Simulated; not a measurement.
# Thickness series of a Hf/GaN/NbN junction, part 6 of 6

How fast does the current through Hf/GaN/NbN fall with each added layer? The lower electrode is Hf hcp(0001), the upper one NbN rock salt(111); the barrier is GaN zinc blende(111) (whole bilayers). In the first transport cell, after relaxation, the nearest pair of electrode and barrier is Hf–N at 2.48 Å, at a slant, at the lower face and N–Ga at 2.46 Å, at a slant, at the upper one. All share a net of side 3.209 Å, which strains the lower electrode by +0.3 %, the upper one by +2.7 % and the barrier by -0.3 %, against typed lattice constants near PBE's. The first steps treat the bulk electrodes alone.

PBE DFT, plane waves, PAW files (the session's first sound run).

So far. Step 10 (Conductance, atomic planes in the barrier 12, gap …): G = 5.8e12 S/m² (1/G = 0.174 Ω µm²), 0.68 times the step before of this kind, a change inside the error estimates. The largest error estimate is 72 %, from the leads' potential steps. In the worse lead the potential repeats within 88 meV, which the program flags as too much for a lead, so G carries that doubt. Step 12 (Decay with thickness): From the end points alone, β = ln(1.1e+13 / 5.75e+12) / 10.56 Å = 0.64 / 10.56 Å = 0.06 Å⁻¹.

## (14) A repeat with changed settings, 30 atoms

In this try the input is made faulty on purpose, to show what that does.

This step: PBE DFT, plane waves, PAW files; ballistic transmission by layer matching between semi-infinite leads; changed: scf.max_iter = 3.

System of this step: Hf/GaN/NbN. The cell holds 30 atoms: 11 Hf, 10 N, 2 Ga and 7 Nb. Cell: a = 3.209 Å, b = 3.209 Å, c = 63.274 Å, α = 90.0°, β = 90.0°, γ = 120.0°. Regions: left electrode, 11 atoms (11 Hf); barrier, 4 atoms (2 N and 2 Ga); right electrode, 15 atoms (8 N and 7 Nb). Vacuum lies along c.

Input file input.yaml:

```yaml
crystal:
  lattice:
    - [3.209, 0.0, 0.0]
    - [-1.6045, 2.7790755207, 0.0]
    - [0.0, 0.0, 63.2744733979]
  atoms:
    - { symbol: Hf, position: [0.33333333, 0.66666667, 0.1106291309] }
    - { symbol: Hf, position: [0.0, 0.0, 0.1506824348] }
    - { symbol: Hf, position: [0.33333333, 0.66666667, 0.1907357386] }
    - { symbol: Hf, position: [0.0, 0.0, 0.2307890425] }
    - { symbol: Hf, position: [0.33333333, 0.66666667, 0.2708423463] }
    - { symbol: Hf, position: [0.0, 0.0, 0.3108956502] }
    - { symbol: Hf, position: [0.33333333, 0.66666667, 0.350948954] }
    - { symbol: Hf, position: [0.0, 0.0, 0.3910022579] }
    - { symbol: Hf, position: [0.33333333, 0.66666667, 0.4310555617] }
    - { symbol: Hf, position: [0.0, 0.0, 0.4711088656] }
    - { symbol: Hf, position: [0.33333333, 0.66666667, 0.5095299216] }
    - { symbol: "N", position: [0.66666667, 0.33333333, 0.5356254286] }
    - { symbol: Ga, position: [0.0, 0.0, 0.5485503618] }
    - { symbol: "N", position: [0.0, 0.0, 0.5787874024] }
    - { symbol: Ga, position: [0.33333333, 0.66666667, 0.5906411346] }
    - { symbol: "N", position: [0.66666667, 0.33333333, 0.6162891949] }
    - { symbol: Nb, position: [0.0, 0.0, 0.6347525401] }
    - { symbol: "N", position: [0.33333333, 0.66666667, 0.6543385654] }
    - { symbol: Nb, position: [0.66666667, 0.33333333, 0.6739245907] }
    - { symbol: "N", position: [0.0, 0.0, 0.6935106161] }
    - { symbol: Nb, position: [0.33333333, 0.66666667, 0.7130966414] }
    - { symbol: "N", position: [0.66666667, 0.33333333, 0.7326826667] }
    - { symbol: Nb, position: [0.0, 0.0, 0.752268692] }
    - { symbol: "N", position: [0.33333333, 0.66666667, 0.7718547173] }
    - { symbol: Nb, position: [0.66666667, 0.33333333, 0.7914407426] }
    - { symbol: "N", position: [0.0, 0.0, 0.8110267679] }
    - { symbol: Nb, position: [0.33333333, 0.66666667, 0.8306127932] }
    - { symbol: "N", position: [0.66666667, 0.33333333, 0.8501988185] }
    - { symbol: Nb, position: [0.0, 0.0, 0.8697848438] }
    - { symbol: "N", position: [0.33333333, 0.66666667, 0.8893708691] }
kpoints:
  mp_grid: { grid: [12, 12, 1] }
scf:
  occupations: { method: fermi_dirac, width: 0.1 }
  max_iter: 3
hamiltonian:
  xc: pbe
output:
  transmission:
    kmesh: [30, 30]
    e_range: [-0.26, 0.27]
    de: 0.0375
    leads: [[4, 6], [22, 24]]
```

Launch:

```console
$ dft run input.yaml --threads 4 --pin off --max-ram 10240MiB --backend cpu --events-out ev --progress --plain --runs-dir out
```

Numbers of over 12 decimals in the logs are rounded to 6 here.

The log of the run:

```text
Engine: dft, aarch64-unknown-linux-gnu
Pseudopotentials: kind: paw
Pseudopotential: Hf, paw, valence charge 26, recommended cutoff 420 eV (normal), Hf.paw
Pseudopotential: N, paw, valence charge 5, recommended cutoff 420 eV (normal), N.paw
Pseudopotential: Ga, paw, valence charge 13, recommended cutoff 420 eV (normal), Ga.paw
Pseudopotential: Nb, paw, valence charge 13, recommended cutoff 420 eV (normal), Nb.paw
Functional definition: PBE
  parameter kappa = 0.804
  parameter beta = 0.066725
  exchange = pbe_x(kappa = kappa, mu = beta*pi^2/3)
  correlation = pbe_c(beta = beta)
Crystal: 30 atoms, lattice volume = 564.285 Å³
Basis set: ecut = 420 eV, 11203 PW (Γ)
Bands: 272, of which v1, the nominal top of the filled ones, is band 227 counted from 1 (226 counted from 0)
Symmetry: 6 space group operations
Space group: P3m1 (ITA 156), of the structure as read, at distance tolerance 8.3e-5 Å
k-points: 19 of 144 (time reversal used)
Non-local potential: Hf, projectors of the file, l = 0: 3, l = 1: 2, l = 2: 2, l = 3: 3
Non-local potential: N, projectors of the file, l = 0: 2, l = 1: 2, l = 2: 1
Non-local potential: Ga, projectors of the file, l = 0: 2, l = 1: 2, l = 2: 3, l = 3: 1
Non-local potential: Nb, projectors of the file, l = 0: 3, l = 1: 2, l = 2: 2, l = 3: 1
PAW form: soft (Blöchl's): semilocal exchange-correlation on the pseudo side does not see the compensation charge
PAW one-centre angular grid: Hf, 590 points (default); XC on 64 Gauss nodes
PAW one-centre angular grid: N, 110 points (default); XC on 64 Gauss nodes
PAW one-centre angular grid: Ga, 590 points (default); XC on 64 Gauss nodes
PAW one-centre angular grid: Nb, 590 points (default); XC on 64 Gauss nodes
Initial density: superposition of atomic densities (neutral atoms: chi_scale 0, normalization atom), corrected by the library's trained network
Initial wavefunctions: pseudopotential atomic-orbital guess
Functional: x = pbe(κ = 0.804, μ = 0.219515), c = pbe(β = 0.066725)
SCF iter   1: F=—  HF=-216222.629131 eV  |F-HF|=—  |Δ(HF+E_count)|=         —  Δρ=2.60e-2  dr2=1.40e3  ethr=1.77e-3  ⟨swp⟩=19.8  Hψ=68478  notcnv=0
preconditioner: auto → LDOS  [metal: Δε(μ)=0.008 eV  Ē_g=16.682 eV  σ=0.100 eV  W_gap=0.02  n_scr=214 (ndim 8)  ℏωp=31.9 eV  f_vac=0.181  D(μ)=18.79/eV (n_scr^D=162)  β→1.0]
SCF iter   2: F=—  HF=-216220.340456 eV  |F-HF|=—  |Δ(HF+E_count)|=    2.29e0  Δρ=1.25e-2  dr2=2.41e1  ethr=1.77e-3  ⟨swp⟩=10.6  Hψ=50801  notcnv=0
SCF iter   3: F=—  HF=-216219.848760 eV  |F-HF|=—  |Δ(HF+E_count)|=   4.92e-1  Δρ=3.75e-3  dr2=1.56e0  ethr=1.77e-3  ⟨swp⟩=9.1  Hψ=43407  notcnv=0
Error: did not converge after 3 iterations: dr2 = 1.56e0 (threshold 1.00e-7), under the density mixer `msr1`, which `scf.mixing.algorithm: auto` chose by the deck's other keys (type `scf.mixing.algorithm: msr1` to keep it); raise `scf.max_iter`, which need not help a stalled SCF, or adjust the mixing (`scf.mixing`) or, under a smearing, its width (`scf.occupations.width`, in either direction: another width is another result); this SCF holds its density and magnetisation to the symmetry operations that it keeps, and cannot end on a state that breaks one of them: if the state sought breaks one, re-run with `crystal.symmetry.detect: [rest of the remark cut]
```

The job ended after 4.4 min (4 threads of Arm Neoverse V1, shared host; peak memory 4.2 GiB).

No converged result was reached; the numbers in the log don't describe the system.

The program's message: “Error: did not converge after 3 iterations: dr2 = 1.56e0 (threshold 1.00e-7), under the density mixer `msr1`, which `scf.mixing.algorithm: auto` chose by the deck's other keys (type `scf.mixing.algori …”

The fault put into the input: too few SCF iterations (scf.max_iter = 3).

## (15) Results

```yaml
1_g_at_6p76_a_gap: 0.0913 Ω um²
1_g_at_17p3_a_gap: 0.174 Ω um²
decay_constant_beta: 0.06 Å⁻¹
```

**Reading.** A fit of ln G against d gives β = 0.06 Å⁻¹, and step by step the slopes are 0.03, 0.01, 0.06 and 0.15 Å⁻¹. G changes little with thickness, so the layer is hardly a tunnel barrier here. At the Fermi level the layers of the barrier in the wide-window run (6 planes) hold from 0.0087 to 0.070 states an eV and atom. The program's largest error estimate on these conductances is 78 %, from the leads' potential steps, in the run that gave 9.9e12 S/m². In 5 of these 5 runs a lead's potential steps by more than 25 meV, which the program flags as too much. No spin-orbit coupling, phonons, disorder or image charges enter; the interfaces are ordered, one cell wide and lattice-matched by strain. Semilocal gaps are too small, which can bring a band edge of the barrier nearer to the Fermi level than it is.

[Logs are printed without paths, hosts, clocks, repeated set-up lines and the standing remarks that a program may print on its own settings, such as how far it seeks lower states.]

[Hosts, paths, dates, database ids (printed as entryN), source tags and the programs' standing remarks are cut or masked in the printed files.]
